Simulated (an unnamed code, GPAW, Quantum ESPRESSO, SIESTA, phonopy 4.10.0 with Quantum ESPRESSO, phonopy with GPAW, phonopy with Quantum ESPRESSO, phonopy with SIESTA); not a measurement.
## Be2Al (Fm-3m): bases and programs for finite displacements

How far do programs and bases agree on the phonons of Be2Al (Fm-3m)?

Program: Quantum ESPRESSO 7.5. Level of theory: DFT LDA, plane waves, GBRV ultrasoft pseudopotentials (first level). Results are calculated unless marked as measured.

The structure was built from a prototype and need not be the compound's stable phase.

**1. The structure**

Symmetry: Fm-3m, No. 225, cubic system. Conventional cell: a = 5.202 Å, b = 5.202 Å, c = 5.202 Å, α = 90.00°, β = 90.00°, γ = 90.00°. Nearest to Be lie 4 Al at 2.25 Å. Nearest to Al lie 8 Be at 2.25 Å. Farther neighbours are not listed.

**2. A first look**

A cheap run with smearing and empty bands tells whether the crystal has a gap, which sets the smearing width and the k meshes later on.

This step: DFT LDA, scalar-relativistic, plane waves, PAW; PAW set soft_1 (unnamed code).

Input file input.yaml:

```yaml
crystal:
  lattice:
    - [0.0, 2.60119, 2.60119]
    - [2.60119, 0.0, 2.60119]
    - [2.60119, 2.60119, 0.0]
  atoms:
    - { symbol: Be, position: [0.25, 0.25, 0.25] }
    - { symbol: Be, position: [0.75, 0.75, 0.75] }
    - { symbol: Al, position: [0.0, 0.0, 0.0] }
kpoints:
  mp_grid: { grid: [6, 6, 6] }
hamiltonian:
  xc: lda
  pseudopotentials: { kind: paw, paw: { folder: soft_1 }, xc_functional: pbe }
scf:
  occupations: { method: gaussian, width: 0.1 }
output:
  forces: true
  stress: true
  eigenvalues: true
```

The run is started by

```
$ dft run input.yaml --threads 4 --pin off --max-ram 9216MiB --backend cpu --events-out ev --progress --plain --runs-dir out
```

Numbers of over 12 decimals in the logs are rounded to 6 here.

Output:

```text
Engine: dft, x86_64-unknown-linux-gnu
Pseudopotentials: kind: paw
Pseudopotential: Be, paw, valence charge 2, recommended cutoff 420 eV (normal), soft_1/Be.paw
Pseudopotential: Al, paw, valence charge 3, recommended cutoff 420 eV (normal), soft_1/Al.paw
Functional definition: SPW92
  exchange = slater_x
  correlation = pw_c
Crystal: 3 atoms, lattice volume = 35.200 Å³
Basis set: ecut = 420 eV, 701 PW (Γ)
Bands: 8, of which v1, the nominal top of the filled ones, is band 4 counted from 1 (3 counted from 0)
Symmetry: 48 space group operations
Space group: Fm-3m (ITA 225), of the structure as read, at distance tolerance 3.3e-5 Å
k-points: 16 of 216
Non-local potential: Be, projectors of the file, l = 0: 2, l = 1: 2, l = 2: 1
Non-local potential: Al, projectors of the file, l = 0: 2, l = 1: 2, l = 2: 1
PAW form: soft (Blöchl's): semilocal exchange-correlation on the pseudo side does not see the compensation charge
[...]
E_core_change = 0.116291  (= ΣΔE_core)
  E_smearing   = -0.001409  (= −TS)
  E_closure    = -0.000000  (closes the sum)
  Σ components = -687.427906   (vs F -687.427906, Δ=0.00e0)
--- Forces (eV/Å), atoms counted from 1 ---
  atom   1  Be     0.00000000     0.00000000     0.00000000
  atom   2  Be    -0.00000000     0.00000000    -0.00000000
  atom   3  Al    -0.00000000    -0.00000000     0.00000000
  max |Σ_I F_I| component: 9.25e-18 eV/Å
--- Stress (GPa, compression-positive) ---
       10.308564      -0.000000       0.000000
       -0.000000      10.308564       0.000000
        0.000000       0.000000      10.308564
  P = ⅓ Tr σ = 10.3086 GPa (103.086 kbar)
--- Band table (eV; the first three rows and the last of 16) ---
  k-point 0: bands = ["-3.8260", "7.5620", "7.5620", "7.5620", "10.2674", "10.2674", "10.2674", "14.6173"]
  k-point 1: bands = ["-3.4398", "5.4052", "7.2729", "7.2729", "10.2804", "10.2804", "11.0779", "13.6594"]
  k-point 2: bands = ["-2.2992", "2.3685", "7.0506", "7.0506", "9.1452", "9.1452", "11.3534", "13.7916"]
  k-point 15: bands = ["0.6058", "1.7899", "2.8713", "2.9476", "9.1041", "11.1640", "12.6404", "15.4764"]
[key lines of the parts left out:]
SCF converged after 5 iterations
Free energy (F): -687.427906 eV
Fermi energy:    6.343196 eV
```

Elapsed: 1.1 s, on 4 threads of Intel Xeon Platinum 8223CL at 3.00GHz (Skylake/Cascade Lake), shared host; peak memory 0.32 GiB; 0.72 s of CPU time.

Worked out from the results:

- pressure: 10.31 GPa
- volume per atom: 11.73 Å³
- gap on the k-mesh: 0 eV

No gap opens on this mesh, so smearing is kept; the start stands at 10 GPa.

**3. Relaxing the cell, Quantum ESPRESSO LDA**

A level has its own equilibrium cell, which is sought here; levels that aren't relaxed below take the first one's cell. Plane waves with GBRV ultrasoft potentials: the basis doesn't move with the atoms and converges with the cutoff.

This step: DFT LDA, plane waves, GBRV ultrasoft pseudopotentials (Quantum ESPRESSO 7.5).

Input file relax.py:

```python
import os
import numpy as np
from ase.io import read, write
from ase.calculators.espresso import Espresso, EspressoProfile
from ase.constraints import FixSymmetry
from ase.optimize import BFGS
from ase.filters import FrechetCellFilter

def calculator(label):
    return Espresso(profile=EspressoProfile(command='mpirun -n 4 pw.x -nk 4', pseudo_dir=os.path.abspath('pseudo')), directory=label,
                    pseudopotentials={'Be': 'Be.upf', 'Al': 'Al.upf'}, kpts=(14, 14, 14),
                    input_data=dict(ecutwfc=61.0, ecutrho=366.0, occupations='smearing', smearing='fd', degauss=0.00735, conv_thr=1e-10,
                                    mixing_beta=0.7, electron_maxstep=200, tprnfor=True, tstress=True))

atoms = read('POSCAR')
atoms.set_constraint(FixSymmetry(atoms, symprec=1e-3))
atoms.calc = calculator('relax')
opt = BFGS(FrechetCellFilter(atoms), trajectory='relax.traj')
if not opt.run(fmax=0.002, steps=80):
    raise RuntimeError('relaxation not converged')
print('cell', atoms.cell.cellpar().round(4), 'volume per atom', round(atoms.get_volume() / len(atoms), 4))
```

Input file POSCAR:

```
Be Al
 1.0000000000000000
     0.0000000000000000    2.6011899999999999    2.6011899999999999
     2.6011899999999999    0.0000000000000000    2.6011899999999999
     2.6011899999999999    2.6011899999999999    0.0000000000000000
 Be  Al 
   2   1
Direct
  0.2500000000000000  0.2500000000000000  0.2500000000000000
  0.7500000000000000  0.7500000000000000  0.7500000000000000
  0.0000000000000000  0.0000000000000000 -0.0000000000000000
```

The run is started by

```
$ python relax.py
```

Output:

```text
[clock times left out]
Step          Energy          fmax
BFGS:    0     -850.261968        0.783476
BFGS:    1     -850.286808        0.696282
BFGS:    2     -850.385121        0.050153
BFGS:    3     -850.385697        0.003635
BFGS:    4     -850.385700        0.000012
cell [ 3.8135  3.8135  3.8135 60.     60.     60.    ] volume per atom 13.0722
```

Hardware: 4 MPI ranks.

The steps of the relaxation:

| step | energy less that of the first step (eV) | volume (Å³) |
| --- | --- | --- |
| 1 | 0.0000 | 35.20 |
| 2 | -0.0248 | 35.60 |
| 3 | -0.1232 | 38.92 |
| 4 | -0.1237 | 39.20 |
| 5 | -0.1237 | 39.22 |

| conventional cell, symmetrised | before | after | change |
| --- | --- | --- | --- |
| a (Å) | 5.202 | 5.393 | +3.7 % |
| b (Å) | 5.202 | 5.393 | +3.7 % |
| c (Å) | 5.202 | 5.393 | +3.7 % |
| volume (Å³/atom) | 11.73 | 13.07 | +11.4 % |

The relaxed structure:

```xyz
3
Lattice="0.0000 2.6966 2.6966 2.6966 0.0000 2.6966 2.6966 2.6966 0.0000" Properties=species:S:1:pos:R:3 pbc="T T T"
Be    1.3483    1.3483    1.3483
Be    4.0449    4.0449    4.0449
Al    0.0000    0.0000    0.0000
```

Numbers from this step:

```
volume per atom : 13.07 Å³
```

The cutoff is raised for this step, since the stress converges more slowly than the forces and a low one would shrink the cell.

**4. Displaced cells, Quantum ESPRESSO LDA (own cell)**

Moving one atom of a 2×2×2 supercell by 0.02 Å and reading all forces gives a row of force constants; symmetry keeps the number of cells small.

Input file forces.py:

```python
import os
import numpy as np
from ase.io import read, write
from ase.calculators.espresso import Espresso, EspressoProfile
from glob import glob

def calculator(label):
    return Espresso(profile=EspressoProfile(command='mpirun -n 4 pw.x -nk 4', pseudo_dir=os.path.abspath('pseudo')), directory=label,
                    pseudopotentials={'Be': 'Be.upf', 'Al': 'Al.upf'}, kpts=(6, 6, 6),
                    input_data=dict(ecutwfc=45.0, ecutrho=270.0, occupations='smearing', smearing='fd', degauss=0.00735, conv_thr=1e-10,
                                    mixing_beta=0.7, electron_maxstep=200, tprnfor=True, tstress=False))

forces = []
for name in sorted(glob('POSCAR-*')):
    atoms = read(name, format='vasp')
    atoms.calc = calculator(name.replace('POSCAR', 'disp'))
    forces.append(atoms.get_forces())
    print(name, 'energy', round(atoms.get_potential_energy(), 6), 'eV  largest force', round(float(abs(forces[-1]).max()), 5), 'eV/A', flush=True)
np.save('forces.npy', np.array(forces))
```

Input file POSCAR:

```
Be Al
 1.0000000000000000
     0.0000000000000000    2.6965833000000030    2.6965833000000021
     2.6965832999999999    0.0000000000000000    2.6965833000000008
     2.6965832999999999    2.6965833000000017    0.0000000000000000
 Be  Al 
   2   1
Direct
  0.2499999999999999  0.2500000000000000  0.2500000000000000
  0.7500000000000001  0.7500000000000001  0.7499999999999998
  0.0000000000000000  0.0000000000000000  0.0000000000000000
```

Input file displace.py:

```python
import phonopy
from phonopy.interface.calculator import read_crystal_structure, write_supercells_with_displacements

cell, info = read_crystal_structure('POSCAR', interface_mode='vasp')
ph = phonopy.Phonopy(cell, supercell_matrix=[2, 2, 2], primitive_matrix='P')
ph.generate_displacements(distance=0.02)
write_supercells_with_displacements('vasp', ph.supercell, ph.supercells_with_displacements)
ph.save('phonopy_disp.yaml')
print(len(ph.supercells_with_displacements), 'displaced supercells of', len(ph.supercell), 'atoms')
```

The run is started by

```
$ python displace.py
$ python forces.py
```

Output:

```text
POSCAR-001 energy -6803.068367 eV  largest force 0.06227 eV/A
POSCAR-002 energy -6803.067328 eV  largest force 0.13486 eV/A
```

The largest force components lie between 0.062 and 0.13 eV/Å. The forces are taken at 45 Ry, well under the cutoff of the relaxation, so they carry a larger basis error.

**5. Force constants by phonopy, Quantum ESPRESSO LDA (own cell)**

Forces over shifts give the constants, symmetry fills in the rest, and the drift of the forces is removed so that the acoustic modes vanish at Γ. Only wavevectors that fit the supercell are exact.

Input file phonons.py:

```python
import numpy as np
import phonopy

ph = phonopy.load('phonopy_disp.yaml', produce_fc=False, is_nac=False)
f = np.load('forces.npy')
ph.forces = f - f.mean(axis=1, keepdims=True)
ph.produce_force_constants()
ph.symmetrize_force_constants()
ph.run_mesh([2, 2, 2], is_gamma_center=True)
for q, w, x in zip(ph.mesh.qpoints, ph.mesh.weights, ph.mesh.frequencies):
    print('q', np.round(q, 4), 'weight', w, 'THz', np.round(x, 3))
ph.run_mesh([15, 15, 15], is_gamma_center=True)
ph.run_thermal_properties(temperatures=[100, 300], cutoff_frequency=0.05)
for t, F, S, C in zip(*ph.thermal_properties.thermal_properties):
    print(f'T {t:.0f} K  F {F:.3f} kJ/mol  S {S:.3f} J/K/mol  Cv {C:.3f} J/K/mol')
```

The run is started by

```
$ python phonons.py
```

Output:

```text
q [0. 0. 0.] weight 1 THz [-0.    -0.     0.     8.323  8.323  8.323 14.772 14.772 14.772]
q [-0.5  0.   0. ] weight 4 THz [-3.347 -3.347  6.476 10.33  10.33  12.147 14.196 14.446 14.446]
q [-0.5 -0.5  0. ] weight 3 THz [-5.135 -5.135  8.144  8.963 12.252 12.252 13.837 13.837 14.293]
T 100 K  F 15.913 kJ/mol  S 6.498 J/K/mol  Cv 11.675 J/K/mol
T 300 K  F 11.566 kJ/mol  S 37.699 J/K/mol  Cv 45.151 J/K/mol
```

Numbers from this step:

| Quantity | Value |
| --- | --- |
| share of modes beyond 3i cm⁻¹ on the dense interpolated mesh | 0.2021 |
| lowest frequency on the path | -184.9 cm⁻¹ |
| highest optical zone-centre mode (no LO-TO term) | 492.8 cm⁻¹ |
| lowest optical zone-centre mode | 277.6 cm⁻¹ |
| lowest mode on the q mesh (acoustic ones at the zone centre apart) | -171.3 cm⁻¹ |

No LO-TO term; unit eigenvectors of the mass-weighted matrix. The modes at Γ (shares of kinetic energy by element, %):

| mode | frequency (cm⁻¹) | symmetry | Be % | Al % |
| --- | --- | --- | --- | --- |
| 1 | 0.0 | T1u | 40 | 60 |
| 2 | 0.0 | T1u | 40 | 60 |
| 3 | 0.0 | T1u | 40 | 60 |
| 4 | 277.6 | T2g | 100 | 0 |
| 5 | 277.6 | T2g | 100 | 0 |
| 6 | 277.6 | T2g | 100 | 0 |
| 7 | 492.8 | T1u | 60 | 40 |
| 8 | 492.8 | T1u | 60 | 40 |
| 9 | 492.8 | T1u | 60 | 40 |

Displacements in mode 5 (277.6 cm⁻¹), the largest set to 1:
```
Be1 -0.21  0.28  1.00
Be2  0.21 -0.28 -1.00
Al3  0.00  0.00  0.00
```

Displacements in mode 9 (492.8 cm⁻¹), the largest set to 1:
```
Be1 -1.00  0.00  0.00
Be2 -1.00  0.00  0.00
Al3  0.67  0.00  0.00
```

Frequencies (cm⁻¹) at each irreducible wavevector; negative means imaginary. Frequencies by wavevector:

| q (fractions) | star | mode 1 | mode 2 | mode 3 | mode 4 | mode 5 | mode 6 | mode 7 | mode 8 | mode 9 |
| --- | --- | --- | --- | --- | --- | --- | --- | --- | --- | --- |
| 0 0 0 | 1 | 0 | 0 | 0 | 277.6 | 277.6 | 277.6 | 492.8 | 492.8 | 492.8 |
| -0.5 0 0 | 4 | -111.7 | -111.7 | 216 | 344.6 | 344.6 | 405.2 | 473.5 | 481.9 | 481.9 |
| -0.5 -0.5 0 | 3 | -171.3 | -171.3 | 271.7 | 299 | 408.7 | 408.7 | 461.6 | 461.6 | 476.8 |

Phonopy, no LO-TO term. Phonon branches along the path, in cm⁻¹:

| point | branch 1 | branch 2 | branch 3 | branch 4 | branch 5 | branch 6 | branch 7 | branch 8 | branch 9 |
| --- | --- | --- | --- | --- | --- | --- | --- | --- | --- |
| Γ | 0 | 0 | 0 | 278 | 278 | 278 | 493 | 493 | 493 |
| halfway | -134 | -134 | 143 | 352 | 352 | 394 | 431 | 485 | 485 |
| X | -171 | -171 | 272 | 299 | 409 | 409 | 462 | 462 | 477 |
| halfway | -170 | -156 | 276 | 277 | 406 | 427 | 461 | 462 | 473 |
| U | -166 | -116 | 235 | 296 | 396 | 453 | 457 | 464 | 468 |
| jump to K | -166 | -116 | 235 | 296 | 396 | 453 | 457 | 464 | 468 |
| halfway | -112 | 6 | 63 | 331 | 369 | 394 | 439 | 479 | 494 |
| Γ | 0 | 0 | 0 | 278 | 278 | 278 | 493 | 493 | 493 |
| halfway | -92 | -92 | 117 | 318 | 318 | 387 | 463 | 486 | 486 |
| L | -112 | -112 | 216 | 345 | 345 | 405 | 474 | 482 | 482 |
| halfway | -155 | 13 | 168 | 350 | 382 | 406 | 464 | 473 | 483 |
| W | -185 | 146 | 146 | 285 | 445 | 449 | 449 | 449 | 465 |
| halfway | -178 | -122 | 254 | 278 | 421 | 428 | 459 | 464 | 469 |
| X | -171 | -171 | 272 | 299 | 409 | 409 | 462 | 462 | 477 |

The phonon branches as a text plot (rows in cm⁻¹):

```
    481 |************************************************     ***
    452 |    **   * *********   **          ****      ***********
    424 |      ***    ***    ***              ***      ***  ****
    396 |      * ***********   **           **   *******        *
    367 |     * ***         ******         *       ***
    339 |    ***   *        *  *****      *  *******  *
    311 |   **      **    **     ****   *****          **       *
    282 |***         *****         *******               ********
    254 |           *   **                                   **
    226 |          *                             **
    197 |        **       ***                  **  **       *
    169 |       *            *                *      ***   *
    141 |      *              *              *          ***
    112 |     *                *            *           *  *
     84 |   **                             *           *
     56 |  *                    *         *
     28 | *                              *                  *
     -1 |*                      *********             *
    -29 | *                   ** *  *** *
    -57 |  *                **    ***    **          *
    -86 |   *             **     **        ***      *
   -114 |    **          *     **             *******        *
   -142 |      ***      *   ***                      **       *
   -171 |         **********                           **********
         Γ           X  U|K            Γ         L        W     X
```

The phonon density of states has structure finer than the step of the table below, so its rows give means over 20 cm⁻¹, whole bins alone (the curve runs from -194 to 520 cm⁻¹). Peaks (cm⁻¹: height): Al -162.7: 0.00872, 164.9: 0.00685, 483.6: 0.0291; Be -167.2: 0.00926, 375.9: 0.0266, 402.8: 0.0283, 483.6: 0.0453.

Phonopy on the run's constants, 19x19x19 mesh, Gaussian sigma 5.1 cm-1. The phonon density of states by wavenumber; means over each step; values in 1/cm⁻¹/cell:

| wavenumber (cm⁻¹) | Al | Be |
| --- | --- | --- |
| -180 | 0.00406 | 0.00439 |
| -160 | 0.00838 | 0.00872 |
| -140 | 0.00743 | 0.00722 |
| -120 | 0.00680 | 0.00616 |
| -100 | 0.00669 | 0.00577 |
| -80 | 0.00712 | 0.00603 |
| -60 | 0.00406 | 0.00345 |
| -40 | 0.00178 | 0.00157 |
| -20 | 5.5e-4 | 4.7e-4 |
| 0 | 3.4e-4 | 3.0e-4 |
| 20 | 9.0e-4 | 8.0e-4 |
| 40 | 0.00152 | 0.00129 |
| 60 | 0.00156 | 0.00133 |
| 80 | 0.00211 | 0.00177 |
| 100 | 0.00233 | 0.00190 |
| 120 | 0.00270 | 0.00218 |
| 140 | 0.00371 | 0.00280 |
| 160 | 0.00578 | 0.00405 |
| 180 | 0.00585 | 0.00371 |
| 200 | 0.00366 | 0.00230 |
| 220 | 0.00193 | 0.00129 |
| 240 | 1.0e-3 | 7.6e-4 |
| 260 | 5.1e-4 | 5.9e-4 |
| 280 | 3.1e-4 | 0.00257 |
| 300 | 8.0e-4 | 0.00716 |
| 320 | 0.00105 | 0.0109 |
| 340 | 0.00137 | 0.0180 |
| 360 | 0.00168 | 0.0250 |
| 380 | 0.00166 | 0.0232 |
| 400 | 0.00293 | 0.0253 |
| 420 | 0.00408 | 0.0180 |
| 440 | 0.00691 | 0.0213 |
| 460 | 0.0156 | 0.0286 |
| 480 | 0.0267 | 0.0414 |
| 500 | 0.00608 | 0.00972 |

The thermal lines of the log leave the imaginary modes out and are not taken as results.

The lowest mode on the 2×2×2 mesh, acoustic ones at Γ apart, is imaginary, 171i cm⁻¹.

**6. Relaxing the cell, GPAW LDA**

A level has its own equilibrium cell, which is sought here; levels that aren't relaxed below take the first one's cell. Plane waves don't move with the atoms and converge with the cutoff; the PAW setups add fixed atomic parts.

This step: DFT LDA, scalar-relativistic, plane waves, GPAW PAW setups (GPAW 26.7.0).

Input file relax.py:

```python
import os
import numpy as np
from ase.io import read, write
from gpaw import GPAW, PW, FermiDirac
from ase.constraints import FixSymmetry
from ase.optimize import BFGS
from ase.filters import FrechetCellFilter

def calculator(label):
    return GPAW(mode=PW(850), xc='LDA', kpts={'size': (14, 14, 14), 'gamma': True}, occupations=FermiDirac(0.1),
                convergence={'forces': 1e-4, 'density': 1e-7}, maxiter=200, txt=label + '.txt')

atoms = read('POSCAR')
atoms.set_constraint(FixSymmetry(atoms, symprec=1e-3))
atoms.calc = calculator('relax')
opt = BFGS(FrechetCellFilter(atoms), trajectory='relax.traj')
if not opt.run(fmax=0.002, steps=80):
    raise RuntimeError('relaxation not converged')
print('cell', atoms.cell.cellpar().round(4), 'volume per atom', round(atoms.get_volume() / len(atoms), 4))
```

POSCAR is that of step 4.

The run is started by

```
$ mpirun -n 4 gpaw python relax.py
```

Output:

```text
[clock times left out]
Step          Energy          fmax
BFGS:    0      -10.796185        0.042777
BFGS:    1      -10.796261        0.038652
BFGS:    2      -10.796602        0.000195
cell [ 3.8216  3.8216  3.8216 60.     60.     60.    ] volume per atom 13.1554
cell [ 3.8216  3.8216  3.8216 60.     60.     60.    ] volume per atom 13.1554
cell [ 3.8216  3.8216  3.8216 60.     60.     60.    ] volume per atom 13.1554
cell [ 3.8216  3.8216  3.8216 60.     60.     60.    ] volume per atom 13.1554
```

The steps of the relaxation:

| step | energy less that of the first step (eV) | volume (Å³) |
| --- | --- | --- |
| 1 | 0.0000 | 39.22 |
| 2 | -0.0001 | 39.24 |
| 3 | -0.0004 | 39.47 |

| conventional cell, symmetrised | before | after | change |
| --- | --- | --- | --- |
| a (Å) | 5.393 | 5.405 | +0.2 % |
| b (Å) | 5.393 | 5.405 | +0.2 % |
| c (Å) | 5.393 | 5.405 | +0.2 % |
| volume (Å³/atom) | 13.07 | 13.16 | +0.6 % |

The relaxed structure:

```
Be Al
1.0
     0.00000    2.70229    2.70229
     2.70229    0.00000    2.70229
     2.70229    2.70229    0.00000
Be Al
2 1
Direct
  0.25000 0.25000 0.25000
  0.75000 0.75000 0.75000
  0.00000 0.00000 0.00000
```

Numbers from this step:

```yaml
volume_per_atom: 13.16 Å³
```

Its volume is 0.6 % above that of the first level. The cutoff is raised for this step, since the stress converges more slowly than the forces and a low one would shrink the cell.

(Part 1 of 3 ends here.)

[Host names and launcher messages were left out of these logs when they were recorded.]

[Logs are printed without paths, hosts, clocks, repeated set-up lines and the standing remarks that a program may print on its own settings, such as how far it seeks lower states.]

[Hosts, paths, dates, database ids (printed as entryN), source tags and the programs' standing remarks are cut or masked in the printed files.]
